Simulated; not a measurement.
Computed results, one entry a study.

```
Effective band structure of Si3Ge (Ge on 25 % of the Si sites, one arrangement)
1.0
     0.00000    5.48775    5.48775
     5.48775    0.00000    5.48775
     5.48775    5.48775    0.00000
Si Ge
12 4
Direct
  0.99883 0.00366 0.99868
  0.00374 0.99878 0.49881
  0.00260 0.49754 0.99749
  0.99882 0.49870 0.50367
  0.49867 0.99878 0.49881
  0.50237 0.49754 0.99749
  0.49748 0.50246 0.50258
  0.12105 0.12628 0.12632
  0.12497 0.12508 0.62497
  0.12497 0.62499 0.62494
  0.62635 0.12628 0.12632
  0.62509 0.62499 0.62494
  0.49725 0.00278 0.00273
  0.12498 0.62498 0.12506
  0.62640 0.12640 0.62079
  0.62642 0.62076 0.12641
# method: DFT, LDA, plane-wave PAW, scalar-relativistic; PAW set soft_1
# program: unnamed code
# settings of one run: cutoff 420 eV, 4×4×4 k-mesh, Fermi-Dirac occupations, smearing width 0.02 eV, photon energies (21.2, 100, 400, 1486.7, 8047.8) eV, gaussian fwhm 0.15 eV, lorentzian fwhm at zero 0.1 eV, lorentzian slope 0.05 eV per eV, sample temperature 77 K, light linear, analyser angle 54.7 deg from the beam (unpolarised) or the polarisation (linear), emission gaussian fwhm 0.2 eV, DOS method Gaussian, spectral half width 0.15 eV, supercell matrix ([2, 0, 0], [0, 2, 0], [0, 0, 2]), paw, PAW set soft 1
# cost: 2 runs, 43 s in all on 4 threads of AMD EPYC 9R14 (Zen 4), shared host (the runs of this entry)
# notes: The structure was built from a prototype and need not be the compound’s stable phase. At 1486.7 eV the valence spectrum has its highest listed peaks within 13 eV at 1.9 eV (mixed, Ge 4p leading), 2.7 eV (mixed, Ge 4p leading), 3.5 eV (mixed, Ge 4p leading), 7.0 eV (Si 3s) and 9.9 eV (Si 3s), and the deeper Ge 3d line at 24.4 eV is higher still (without the spin–orbit splitting that a measurement shows). Semilocal Kohn–Sham gaps are too small.
# least gap of the main run, on its meshes and path: 0.30 eV
# valence top among the solved points: 0.00 eV, weight 0.93 at (0.00, 0.00, 0.00) of the small cell's zone
# conduction bottom among the solved points: 0.30 eV, weight 0.41 at (0.50, 0.00, 0.50) of the small cell's zone
# weight of the stored levels near the edges (6 eV each way at most) held by levels of under half a state: 23 %, in 7.7 levels a point
# strongest listed peak within 13 eV of the zero, at 1486.7 eV: 9.9 eV binding, mostly Si 3s
# strongest listed peak within 13 eV of the zero, at 21.2 eV: 2.7 eV binding, mostly Ge 4p
```

[Logs are printed without paths, hosts, clocks, repeated set-up lines and the standing remarks that a program may print on its own settings, such as how far it seeks lower states.]

[Hosts, paths, dates, database ids (printed as entryN), source tags and the programs' standing remarks are cut or masked in the printed files.]

[Maps of the electrostatic potential energy from the program leave out the sawtooth potential of an applied field or a dipole correction, so their vacuum need not be flat; work functions include it.]
